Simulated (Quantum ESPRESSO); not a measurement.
# Na2S (antifluorite type): gap and tunnelling decay against the lattice constant, part 2 of 4

How does squeezing or stretching Na2S (antifluorite type) change its quality as a tunnel barrier?

Quantum ESPRESSO 7.5; plane-wave DFT, PBE, GBRV ultrasoft pseudopotentials.

So far: The structure; SCF with pw.x, a = 6.176 Å.

The structure was built from a prototype and need not be the compound's stable phase.

### Step 3. Complex bands with pwcond.x, a = 6.176 Å

Level of this step: complex band structure by pwcond; plane-wave DFT, PBE, GBRV ultrasoft pseudopotentials (Quantum ESPRESSO).

ikind = 0 solves one period of the crystal for all kz, real and complex, at each energy and k across. ewind and epsproj trim the two-dimensional plane-wave basis; nz1 sets the subslabs.

File a0.cbs.in:

```
&inputcond
  outdir = './out'
  prefixl = 'a0.scf'
  band_file = 'a0.cbs'
  ikind = 0
  ewind = 4.0
  epsproj = 1e-05
  nz1 = 7
  energy0 = 7.02
  denergy = -0.27
/
3
  0.00000000 0.00000000 1.00000000
  0.50000000 0.00000000 1.00000000
  0.50000000 0.50000000 1.00000000
31
```

Started as:

```sh
$ OMP_NUM_THREADS=1 mpirun -n 4 pwcond.x -in a0.cbs.in > a0.cbs.out
```

What it wrote:

```text
[banner, memory and clock lines left out]
Program PWCOND v.7.5 starts

          URL

     ./out/a0.scf.save/

     IMPORTANT: XC functional enforced from input :
     Exchange-correlation= PBE
                           (   1   4   3   4   0   0   0)
     Any further DFT definition will be discarded
     Please, verify this is what you really want

     Reading collected, re-writing distributed wavefunctions

===== INPUT FILE containing the left lead =====

     GEOMETRY:

     lattice parameter (alat)  =       8.2526  a.u.
     the volume                =     794.8560 (a.u.)^3
     the cross section         =      68.1055 (a.u.)^2
     l of the unit cell        =       1.4142 (alat)
     number of atoms/cell      =            6
     number of atomic types    =            2

     crystal axes: (cart. coord. in units of alat)
               a(1) = (  1.0000  0.0000  0.0000 )
               a(2) = (  0.0000  1.0000  0.0000 )
               a(3) = (  0.0000  0.0000  1.4142 )

   Cartesian axes

     site n.     atom                  positions (alat units)
          1        S      tau(  1)=(  0.0000  0.0000  1.4142  )
          2        Na     tau(  2)=(  0.5000  0.0000  0.3536  )
          3        Na     tau(  3)=(  0.0000  0.5000  0.3536  )
          4        S      tau(  4)=(  0.5000  0.5000  0.7071  )
          5        Na     tau(  5)=(  0.5000  0.0000  1.0607  )
          6        Na     tau(  6)=(  0.0000  0.5000  1.0607  )

     nr1s                      =           36
     nr2s                      =           36
     nr3s                      =           48
     nr1sx                     =           36
     nr2sx                     =           36
     nr3sx                     =           48
     nr1                       =           40
     nr2                       =           40
     nr3                       =           54
     nr1x                      =           40
     nr2x                      =           40
     nr3x                      =           54

 _______________________________
  Radii of nonlocal spheres:

     type       ibeta     ang. mom.          radius (alat units)
       S          1         0                    0.1827
       S          2         0                    0.1827
       S          3         1                    0.1827
       S          4         1                    0.1827
       S          5         2                    0.1827
       S          6         2                    0.1827
       Na         1         0                    0.2445
       Na         2         0                    0.2445
       Na         3         1                    0.2445
       Na         4         1                    0.2445
       Na         5         2                    0.2445
----- General information -----

----- Complex band structure calculation -----

     nrx                       =           36
     nry                       =           36
     nz1                       =            7

     energy0               =         7.0E+00
     denergy               =        -2.7E-01
     nenergy               =         31
     ecut2d                =         4.0E+01
     ewind                 =         4.0E+00
     epsproj               =         1.0E-05

     number of k_|| points=    3
                       cryst. coord.
        k(    1) = (   0.0000000   0.0000000), wk =   0.3333333
        k(    2) = (   0.5000000   0.0000000), wk =   0.3333333
        k(    3) = (   0.5000000   0.5000000), wk =   0.3333333
----- Information about left lead -----

     nocros                   =           18
     noins                    =           70
     norb                     =          106
     norbf                    =          106
     nrz                      =           48

      iorb      type   ibeta   ang. mom.   m       position (alat)
        1        1       1        0        1   taunew(   1)=(  0.0000  0.0000  0.0000)
        2        1       2        0        1   taunew(   2)=(  0.0000  0.0000  0.0000)
        3        1       3        1        1   taunew(   3)=(  0.0000  0.0000  0.0000)
        4        1       3        1        2   taunew(   4)=(  0.0000  0.0000  0.0000)
        5        1       3        1        3   taunew(   5)=(  0.0000  0.0000  0.0000)
        6        1       4        1        1   taunew(   6)=(  0.0000  0.0000  0.0000)
        7        1       4        1        2   taunew(   7)=(  0.0000  0.0000  0.0000)
        8        1       4        1        3   taunew(   8)=(  0.0000  0.0000  0.0000)
        9        1       5        2        1   taunew(   9)=(  0.0000  0.0000  0.0000)
       10        1       5        2        2   taunew(  10)=(  0.0000  0.0000  0.0000)
       11        1       5        2        3   taunew(  11)=(  0.0000  0.0000  0.0000)
       12        1       5        2        4   taunew(  12)=(  0.0000  0.0000  0.0000)
       13        1       5        2        5   taunew(  13)=(  0.0000  0.0000  0.0000)
       14        1       6        2        1   taunew(  14)=(  0.0000  0.0000  0.0000)
       15        1       6        2        2   taunew(  15)=(  0.0000  0.0000  0.0000)
       16        1       6        2        3   taunew(  16)=(  0.0000  0.0000  0.0000)
       17        1       6        2        4   taunew(  17)=(  0.0000  0.0000  0.0000)
       18        1       6        2        5   taunew(  18)=(  0.0000  0.0000  0.0000)
       19        2       1        0        1   taunew(  19)=(  0.5000  0.0000  0.3536)
       20        2       2        0        1   taunew(  20)=(  0.5000  0.0000  0.3536)
       21        2       3        1        1   taunew(  21)=(  0.5000  0.0000  0.3536)
       22        2       3        1        2   taunew(  22)=(  0.5000  0.0000  0.3536)
       23        2       3        1        3   taunew(  23)=(  0.5000  0.0000  0.3536)
       24        2       4        1        1   taunew(  24)=(  0.5000  0.0000  0.3536)
       25        2       4        1        2   taunew(  25)=(  0.5000  0.0000  0.3536)
       26        2       4        1        3   taunew(  26)=(  0.5000  0.0000  0.3536)
       27        2       5        2        1   taunew(  27)=(  0.5000  0.0000  0.3536)
       28        2       5        2        2   taunew(  28)=(  0.5000  0.0000  0.3536)
       29        2       5        2        3   taunew(  29)=(  0.5000  0.0000  0.3536)
       30        2       5        2        4   taunew(  30)=(  0.5000  0.0000  0.3536)
       31        2       5        2        5   taunew(  31)=(  0.5000  0.0000  0.3536)
       32        2       1        0        1   taunew(  32)=(  0.0000  0.5000  0.3536)
       33        2       2        0        1   taunew(  33)=(  0.0000  0.5000  0.3536)
[...]
35        2       3        1        2   taunew(  35)=(  0.0000  0.5000  0.3536)
       36        2       3        1        3   taunew(  36)=(  0.0000  0.5000  0.3536)
       37        2       4        1        1   taunew(  37)=(  0.0000  0.5000  0.3536)
       38        2       4        1        2   taunew(  38)=(  0.0000  0.5000  0.3536)
       39        2       4        1        3   taunew(  39)=(  0.0000  0.5000  0.3536)
       40        2       5        2        1   taunew(  40)=(  0.0000  0.5000  0.3536)
       41        2       5        2        2   taunew(  41)=(  0.0000  0.5000  0.3536)
       42        2       5        2        3   taunew(  42)=(  0.0000  0.5000  0.3536)
       43        2       5        2        4   taunew(  43)=(  0.0000  0.5000  0.3536)
       44        2       5        2        5   taunew(  44)=(  0.0000  0.5000  0.3536)
       45        1       1        0        1   taunew(  45)=(  0.5000  0.5000  0.7071)
       46        1       2        0        1   taunew(  46)=(  0.5000  0.5000  0.7071)
       47        1       3        1        1   taunew(  47)=(  0.5000  0.5000  0.7071)
       48        1       3        1        2   taunew(  48)=(  0.5000  0.5000  0.7071)
       49        1       3        1        3   taunew(  49)=(  0.5000  0.5000  0.7071)
       50        1       4        1        1   taunew(  50)=(  0.5000  0.5000  0.7071)
       51        1       4        1        2   taunew(  51)=(  0.5000  0.5000  0.7071)
       52        1       4        1        3   taunew(  52)=(  0.5000  0.5000  0.7071)
       53        1       5        2        1   taunew(  53)=(  0.5000  0.5000  0.7071)
       54        1       5        2        2   taunew(  54)=(  0.5000  0.5000  0.7071)
       55        1       5        2        3   taunew(  55)=(  0.5000  0.5000  0.7071)
       56        1       5        2        4   taunew(  56)=(  0.5000  0.5000  0.7071)
       57        1       5        2        5   taunew(  57)=(  0.5000  0.5000  0.7071)
       58        1       6        2        1   taunew(  58)=(  0.5000  0.5000  0.7071)
       59        1       6        2        2   taunew(  59)=(  0.5000  0.5000  0.7071)
       60        1       6        2        3   taunew(  60)=(  0.5000  0.5000  0.7071)
       61        1       6        2        4   taunew(  61)=(  0.5000  0.5000  0.7071)
       62        1       6        2        5   taunew(  62)=(  0.5000  0.5000  0.7071)
       63        2       1        0        1   taunew(  63)=(  0.5000  0.0000  1.0607)
       64        2       2        0        1   taunew(  64)=(  0.5000  0.0000  1.0607)
       65        2       3        1        1   taunew(  65)=(  0.5000  0.0000  1.0607)
       66        2       3        1        2   taunew(  66)=(  0.5000  0.0000  1.0607)
       67        2       3        1        3   taunew(  67)=(  0.5000  0.0000  1.0607)
       68        2       4        1        1   taunew(  68)=(  0.5000  0.0000  1.0607)
       69        2       4        1        2   taunew(  69)=(  0.5000  0.0000  1.0607)
       70        2       4        1        3   taunew(  70)=(  0.5000  0.0000  1.0607)
       71        2       5        2        1   taunew(  71)=(  0.5000  0.0000  1.0607)
       72        2       5        2        2   taunew(  72)=(  0.5000  0.0000  1.0607)
       73        2       5        2        3   taunew(  73)=(  0.5000  0.0000  1.0607)
       74        2       5        2        4   taunew(  74)=(  0.5000  0.0000  1.0607)
       75        2       5        2        5   taunew(  75)=(  0.5000  0.0000  1.0607)
       76        2       1        0        1   taunew(  76)=(  0.0000  0.5000  1.0607)
       77        2       2        0        1   taunew(  77)=(  0.0000  0.5000  1.0607)
       78        2       3        1        1   taunew(  78)=(  0.0000  0.5000  1.0607)
       79        2       3        1        2   taunew(  79)=(  0.0000  0.5000  1.0607)
       80        2       3        1        3   taunew(  80)=(  0.0000  0.5000  1.0607)
       81        2       4        1        1   taunew(  81)=(  0.0000  0.5000  1.0607)
       82        2       4        1        2   taunew(  82)=(  0.0000  0.5000  1.0607)
       83        2       4        1        3   taunew(  83)=(  0.0000  0.5000  1.0607)
       84        2       5        2        1   taunew(  84)=(  0.0000  0.5000  1.0607)
       85        2       5        2        2   taunew(  85)=(  0.0000  0.5000  1.0607)
       86        2       5        2        3   taunew(  86)=(  0.0000  0.5000  1.0607)
       87        2       5        2        4   taunew(  87)=(  0.0000  0.5000  1.0607)
       88        2       5        2        5   taunew(  88)=(  0.0000  0.5000  1.0607)
       89        1       1        0        1   taunew(  89)=(  0.0000  0.0000  1.4142)
       90        1       2        0        1   taunew(  90)=(  0.0000  0.0000  1.4142)
       91        1       3        1        1   taunew(  91)=(  0.0000  0.0000  1.4142)
       92        1       3        1        2   taunew(  92)=(  0.0000  0.0000  1.4142)
       93        1       3        1        3   taunew(  93)=(  0.0000  0.0000  1.4142)
       94        1       4        1        1   taunew(  94)=(  0.0000  0.0000  1.4142)
       95        1       4        1        2   taunew(  95)=(  0.0000  0.0000  1.4142)
       96        1       4        1        3   taunew(  96)=(  0.0000  0.0000  1.4142)
       97        1       5        2        1   taunew(  97)=(  0.0000  0.0000  1.4142)
       98        1       5        2        2   taunew(  98)=(  0.0000  0.0000  1.4142)
       99        1       5        2        3   taunew(  99)=(  0.0000  0.0000  1.4142)
      100        1       5        2        4   taunew( 100)=(  0.0000  0.0000  1.4142)
      101        1       5        2        5   taunew( 101)=(  0.0000  0.0000  1.4142)
      102        1       6        2        1   taunew( 102)=(  0.0000  0.0000  1.4142)
      103        1       6        2        2   taunew( 103)=(  0.0000  0.0000  1.4142)
      104        1       6        2        3   taunew( 104)=(  0.0000  0.0000  1.4142)
      105        1       6        2        4   taunew( 105)=(  0.0000  0.0000  1.4142)
      106        1       6        2        5   taunew( 106)=(  0.0000  0.0000  1.4142)
 ngper, shell number =          221          32
 ngper, n2d =          221         170
---  E-Ef =    7.0200000  k =    0.0000000   0.0000000
---  ie =          1  ik =          1
 Nchannels of the left tip =            1
 Right moving states:
   k1(2pi/a)   k2(2pi/a)   E-Ef (eV)
   0.3900419   0.0000000   7.0200000
 Left moving states:
   k1(2pi/a)   k2(2pi/a)   E-Ef (eV)
  -0.3900439  -0.0000000   7.0200000

---  E-Ef =    6.7500000  k =    0.0000000   0.0000000
---  ie =          2  ik =          1
 Nchannels of the left tip =            1
 Right moving states:
   k1(2pi/a)   k2(2pi/a)   E-Ef (eV)
   0.2585549   0.0000000   6.7500000
 Left moving states:
   k1(2pi/a)   k2(2pi/a)   E-Ef (eV)
  -0.2585569   0.0000000   6.7500000
[... further energies and points left out ...]
---  E-Ef =   -0.8100000  k =    0.5000000   0.5000000
---  ie =         30  ik =          3
 Nchannels of the left tip =            2
 Right moving states:
   k1(2pi/a)   k2(2pi/a)   E-Ef (eV)
  -0.2965811  -0.0000000  -0.8100000
  -0.2965811  -0.0000000  -0.8100000
 Left moving states:
   k1(2pi/a)   k2(2pi/a)   E-Ef (eV)
   0.2965806  -0.0000000  -0.8100000
   0.2965806  -0.0000000  -0.8100000

---  E-Ef =   -1.0800000  k =    0.5000000   0.5000000
---  ie =         31  ik =          3
 Nchannels of the left tip =            2
 Right moving states:
   k1(2pi/a)   k2(2pi/a)   E-Ef (eV)
  -0.4415268   0.0000000  -1.0800000
  -0.4415268   0.0000000  -1.0800000
 Left moving states:
   k1(2pi/a)   k2(2pi/a)   E-Ef (eV)
   0.4415262  -0.0000000  -1.0800000
   0.4415262  -0.0000000  -1.0800000

Note: The following floating-point exceptions are signalling: IEEE_UNDERFLOW_FLAG IEEE_DENORMAL
Note: The following floating-point exceptions are signalling: IEEE_UNDERFLOW_FLAG IEEE_DENORMAL
Note: The following floating-point exceptions are signalling: IEEE_UNDERFLOW_FLAG IEEE_DENORMAL
Note: The following floating-point exceptions are signalling: IEEE_UNDERFLOW_FLAG IEEE_DENORMAL
```

Elapsed: 77 s, on 4 MPI ranks of AMD EPYC 9R45, shared host; peak memory 0.39 GiB.

Numbers from this step:

```
peak of the smallest κ at the zone centre : 0.261 Å⁻¹
energy of the peak at the zone centre     : 1.35 eV
peak of the smallest κ at (1/2, 0)        : 0.486 Å⁻¹
peak of the smallest κ at (1/2, 1/2)      : 0.448 Å⁻¹
```

K across = (0, 0) in the cell's reciprocal vectors; values within 0.0025 1/Å of each other count once, columns are sorted by size at each energy, a dash where no further value was kept. Im kz of the slowest decaying states against energy, zero at the highest filled level of the SCF mesh:

```
energy (eV)  decay 1 (Å⁻¹)  decay 2 (Å⁻¹)  decay 3 (Å⁻¹)
      -1.08          0.654          0.713           1.24
      -0.81          0.491          0.705           1.22
      -0.27          0.682           1.19           1.51
       0.00          0.014           0.02          0.668
       0.54          0.213          0.521          0.635
       0.81          0.241          0.596          0.616
       1.35          0.261          0.573          0.685
       1.62          0.259          0.548          0.713
       1.89          0.249           0.52          0.733
       2.43          0.206          0.456          0.758
       2.70          0.167          0.418          0.765
       3.24          0.319          0.769          0.886
       3.51           0.25          0.767          0.854
       4.05          0.756          0.785           1.24
       4.32          0.746           1.21           1.29
       4.59          0.705          0.736           1.18
       5.13          0.159          0.609          0.708
       5.40          0.183          0.552          0.691
       5.94          0.201          0.406          0.648
       6.21          0.199          0.302          0.621
       6.75          0.177          0.556          0.904
       7.02          0.156          0.516          0.862
```

K across = (1/2, 0) in the cell's reciprocal vectors; values within 0.0025 1/Å of each other count once, columns are sorted by size at each energy, a dash where no further value was kept. Table of Im kz of the slowest decaying states by energy, zero at the highest filled level of the SCF mesh:

```
energy (eV)  decay 1 (Å⁻¹)  decay 2 (Å⁻¹)  decay 3 (Å⁻¹)
      -1.08          0.135           1.12           1.17
      -0.81           0.06           1.04           1.15
      -0.27          0.722           1.10           1.69
       0.00          0.167          0.708           1.07
       0.54          0.337          0.912           1.02
       0.81          0.382          0.939          0.991
       1.35           0.44          0.933          0.957
       1.62          0.459          0.903          0.955
       1.89          0.472          0.873           0.95
       2.43          0.485          0.809          0.928
       2.70          0.486          0.776          0.914
       3.24          0.475          0.708          0.878
       3.51          0.463          0.672          0.858
       4.05          0.425          0.595          0.811
       4.32          0.398          0.553          0.784
       4.59          0.364          0.507          0.756
       5.13           0.26            0.4          0.692
       5.40          0.162          0.332          0.657
       5.94          0.089          0.575           1.29
       6.21          0.117          0.528           1.27
       6.75          0.138          0.413           1.22
       7.02          0.178          0.337           1.20
```

K across = (1/2, 1/2) in the cell's reciprocal vectors; values within 0.0025 1/Å of each other count once, columns are sorted by size at each energy, a dash where no further value was kept. Table of Im kz of the slowest decaying states by energy, zero at the highest filled level of the SCF mesh:

```
energy (eV)  decay 1 (Å⁻¹)  decay 2 (Å⁻¹)  decay 3 (Å⁻¹)
      -1.08          0.436           1.71           1.80
      -0.81          0.276           1.70           1.78
      -0.27          0.244          0.309           1.68
       0.00          0.336          0.384           1.67
       0.54          0.438           1.64           1.68
       0.81          0.448          0.469           1.63
       1.35          0.443          0.509           1.61
       1.62          0.433          0.522           1.58
       1.89          0.419           0.53           1.56
       2.43          0.378          0.536           1.51
       2.70          0.349          0.535           1.49
       3.24          0.271          0.524           1.44
       3.51          0.213          0.515           1.41
       4.05          0.488           1.36           1.48
       4.32           0.47           1.33           1.47
       4.59           0.45           1.31           1.45
       5.13          0.094          0.397           1.25
       5.40          0.146          0.363           1.22
       5.94          0.187          0.271           1.16
       6.21          0.193          0.202           1.13
       6.75          0.187           1.06           1.33
       7.02          0.175           1.03           1.32
```

[end of part 2 of 4]

[Logs are printed without paths, hosts, clocks, repeated set-up lines and the standing remarks that a program may print on its own settings, such as how far it seeks lower states.]

[Hosts, paths, dates, database ids (printed as entryN), source tags and the programs' standing remarks are cut or masked in the printed files.]

[Maps of the electrostatic potential energy from the unnamed code leave out the sawtooth potential of an applied field or a dipole correction, so their vacuum need not be flat; planar profiles and work functions include it.]
